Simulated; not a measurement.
# Gate capacitance of three-layer 1T-PtSe₂ from the polarisability of the free monolayer

Three sheets of 1T-PtSe₂ in AB stacking lie between two gate planes. A device designer wants the capacitance of this arrangement and the thickness of SiO₂ that would give the same value. If the polarisability of one free sheet is enough to find them, each new stack needn't be calculated afresh.

The material data below are computed with plane-wave density-functional theory (PBE-D3(BJ)), and the response is that of the electrons with the atoms held. The gate distance is a choice. The two contacts between sheets are not alike in this stack: $d_{12}$ is the spacing of the closer pair, and the other pair is about 6.2 Å apart.

| quantity | symbol | value | unit | origin |
| --- | --- | --- | --- | --- |
| dipole of a cell per unit field along the normal, free 1T-PtSe₂ monolayer, atoms held, small fields | $\alpha_a$ | 0.3247 | e Å²/V | computed [1] |
| area of its cell | $A_a$ | 11.90 | Å² | computed [1] |
| distance between the outermost atomic planes of the stack | $t$ | 14.36 | Å | computed [1] |
| area of the stack's cell | $A_s$ | 11.91 | Å² | computed [1] |
| distance between the mid-planes of neighbouring sheets | $d_{12}$ | 5.558 | Å | computed [2] |
| gap of the stack along its band path | $E_g$ | 0.5375 | eV | computed [2] |
| distance from the outermost atoms to each gate's charge plane | $g$ | 4 | Å | chosen condition |
| relative permittivity of SiO₂ in the definition of the equivalent oxide thickness | $\varepsilon_{ox}$ | 3.9 | – | convention |

[1] Computed: unnamed code, plane-wave DFT, PBE-D3(BJ), built-in PAW; response to a field along the normal, atoms held.

[2] Computed: unnamed code, plane-wave DFT, PBE-D3(BJ), built-in PAW.

Constants: $\varepsilon_0$ = 8.8542×10⁻¹² F/m; $e$ = 1.6022×10⁻¹⁹ C.

## A student's solution (contains a mistake)

*The vacuum permittivity in units that suit the data is*

$$\tilde\varepsilon_0=\frac{8.8542\times10^{-12}}{1.6022\times10^{-19}}\times10^{-10}=0.005526\ \frac{e}{\text{V Å}}.$$

*One sheet has the screening length*

$$\ell_a=\frac{\alpha_a}{\tilde\varepsilon_0A_a}=\frac{0.3247}{0.005526\times11.90}=4.938\ \text{Å},$$

*and three sheets have*

$$\ell=3\times4.938=14.81\ \text{Å}.$$

*The stack is $t=14.36$ Å thick. The difference $t-\ell$ is negative, but a distance is positive, so I take its magnitude:*

$$\frac CA=\frac{\varepsilon_0}{|t-\ell|}=\frac{8.8542\times10^{-12}}{|14.36-14.81|\times10^{-10}}\times100=19.68\ \text{µF/cm}^2.$$

*The equivalent oxide thickness follows from the same length.*

## Tutor's comments: the electrons reach beyond the outer nuclei

The screening lengths are right. The mistake is in the last step, which puts the gates on the outermost atomic planes and drops the two gaps of 4 Å.

The minus sign was the warning, and the magnitude bars hid it. The length $t$ runs from nucleus to nucleus, while the induced charge extends further out. Plates at the outer nuclei would stand inside the electron cloud, where the capacitor formula doesn't hold. The size of the answer is a second warning: two vacuum gaps totalling 8 Å allow only about 1 µF/cm².

## The voltage across polarised sheets

Let the plates carry charge densities $\pm\sigma$, and average all fields over the plane. There is no free charge between the plates, so Gauss's law gives $dD/dz=0$ and $D=\sigma$ everywhere between them, inside each layer as well. With $D=\varepsilon_0F+P$,

$$V=\int_0^dF\,dz=\frac{\sigma d}{\varepsilon_0}-\frac1{\varepsilon_0}\int_0^dP\,dz .$$

The induced charge density is $\rho=-dP/dz$, and $P$ vanishes outside a sheet. Integration by parts over one sheet gives

$$\int P\,dz=\big[zP\big]-\int z\frac{dP}{dz}\,dz=\int z\rho\,dz=\frac pA ,$$

where $p$ is the induced dipole of a cell of area $A$. Each sheet therefore lowers the voltage by $p/(\varepsilon_0A)$.

The first approximation is linear response, $p=\alpha F_0$ with $F_0=\sigma/\varepsilon_0$. The voltage is then lowered by $F_0\ell$, with

$$\ell=\frac{\alpha}{\varepsilon_0A}.$$

For a uniform slab of thickness $t$ and permittivity $\varepsilon$, $P=\sigma(1-1/\varepsilon)$, and the same integral gives

$$\ell=t\left(1-\frac1\varepsilon\right).$$

Separate values of $t$ and $\varepsilon$ require a decision on where a sheet ends; $\ell$ does not.

The second approximation is that a sheet in the stack responds as a free one does. A uniformly polarised sheet makes no field outside itself, and the field's variations along the plane die out over roughly half an ångström here. Each sheet then feels the same $F_0$, and the lengths add:

$$V=F_0\Big(d-\sum_i\ell_i\Big),\qquad \frac CA=\frac\sigma V=\frac{\varepsilon_0}{d-\sum_i\ell_i}.$$

This is the rule for capacitors in series. An oxide layer of the same capacitance satisfies $\varepsilon_{ox}\varepsilon_0/\text{EOT}=C/A$, so $\text{EOT}=\varepsilon_{ox}\,(d-\sum_i\ell_i)$.

## The gaps put back in series

With the student's $\ell$ kept, the distance between the gates is

$$d=t+2g=14.36+2\times4=22.36\ \text{Å},$$

and the vacuum-equivalent thickness is

$$d_v=d-\ell=22.36-14.81=7.550\ \text{Å}.$$

Since 1 F/m² is 100 µF/cm²,

$$\frac CA=\frac{8.8542\times10^{-12}}{7.550\times10^{-10}}\times100=1.173\ \text{µF/cm}^2.$$

The equivalent oxide thickness and the effective permittivity of the whole space are

$$\text{EOT}=\frac{3.9\times7.550}{10}=2.94\ \text{nm},\qquad \varepsilon_{eff}=\frac d{d_v}=\frac{22.36}{7.550}=2.96 .$$

The oxide layer would be thicker than the actual gate distance, because the vacuum gaps pull the effective permittivity below that of SiO₂. The length $d_v$ is even a little less than the two gaps together, so the capacitance depends strongly on the chosen $g$: moving both gates out by 0.1 Å lowers it by about 3 %.

The cell of the stack differs slightly in area from that of the free sheet. Spreading each dipole over the stack's cell gives

$$\ell'=\frac{3\times0.3247}{0.005526\times11.91}=14.80\ \text{Å}.$$

| step | symbol | value | unit |
| --- | --- | --- | --- |
| vacuum permittivity in e/(V Å) | $\tilde\varepsilon_0$ | 0.005526 | e/(V Å) |
| screening length of the 1T-PtSe₂ monolayer | $\ell_a$ | 4.938 | Å |
| screening length of the stack | $\ell$ | 14.81 | Å |
| distance between the gates | $d$ | 22.36 | Å |
| vacuum-equivalent thickness | $d_v$ | 7.550 | Å |
| capacitance per area | $C/A$ | 1.173 | µF/cm² |
| equivalent oxide thickness | $EOT$ | 2.94 | nm |
| effective permittivity of the space between the gates | $\varepsilon_{eff}$ | 2.96 | – |
| the same with each dipole spread over the stack's own cell | $\ell'$ | 14.80 | Å |

## Screening that the sum misses

The reference for $\ell$ is a calculation at the same level for the whole free stack in a uniform field. The reference capacitance puts that screening length into the same formula, so it does not test the formula or the ideal gates independently.

| quantity | by hand | reference | unit | hand value less reference |
| --- | --- | --- | --- | --- |
| screening length; reference: the whole stack in a field, dipole per area over ε₀ times the field | 14.81 | 15.52 (a) | Å | −0.71 (−4.6 %) |
| screening length with the stack's cell area | 14.80 | 15.52 (a) | Å | −0.72 (−4.6 %) |
| capacitance per area; reference: the same gates with the stack's own screening length | 1.173 | 1.294 (a) | µF/cm² | −0.12 (−9.4 %) |

(a) Full calculation, as in [1].

The sum over free monolayers screens too little, by 0.71 Å. Because $\ell$ is about twice $d_v$, the relative miss roughly doubles on the way to the capacitance.

The cell area is not the cause: the correction is shown above to be only 0.01 Å, and it goes the wrong way. The likely cause, argued and not shown, is overlap of orbitals on neighbouring sheets, which lets electrons shift across the van der Waals gap. This has the right sign. The full calculation does show that neighbouring layers couple: the band gap falls from about 1.4 eV in the free monolayer to about 0.5 eV in the stack.

The usual bulk crystal has each sheet directly above the next, not AB stacking, so the size of the miss found here can't be carried over to it. Linear response is not the weak point: this stack has a computed gap of 0.5375 eV, and in the full calculation its dipole stays proportional to the applied field to within 1 % up to about 0.4 V/Å.

For a real device, other errors come on top. PBE tends to make the electronic screening too strong, and with it the capacitance too high. Motion of the atoms in a slow field acts the other way, since it adds screening that is left out here. Spin–orbit coupling, also left out, changes the gap and band order of so heavy a compound, and a real metal gate in contact with the stack would exchange charge with it.

For this stack, then, the free monolayer gives a capacitance of 1.173 µF/cm² and an equivalent oxide thickness of 2.94 nm. Held against the full calculation, it gives the electronic screening length to about 5 % and the capacitance between ideal gates to about 10 %, both on the low side.

Wall times in the study that this comes from, which may hold more runs than are used here (PBE-D3(BJ), PtSe2, k-mesh 12×12×1, cutoff 420 eV), on shared hosts:

| run | atoms | hardware | runs | wall time |
| --- | --- | --- | --- | --- |
| SCF, bands and DOS | 9 | 4 threads of Arm Neoverse V1 | 1 | 60 s |
| SCF and bands | 9 | 4 threads of Arm Neoverse V1 | 10 | 60 to 62 s each |
| SCF, bands and DOS | 3 | 2 threads of Arm Neoverse V2 | 1 | 13 s |
| SCF and bands | 3 | 2 threads of Arm Neoverse V2 | 2 | 13 s each |
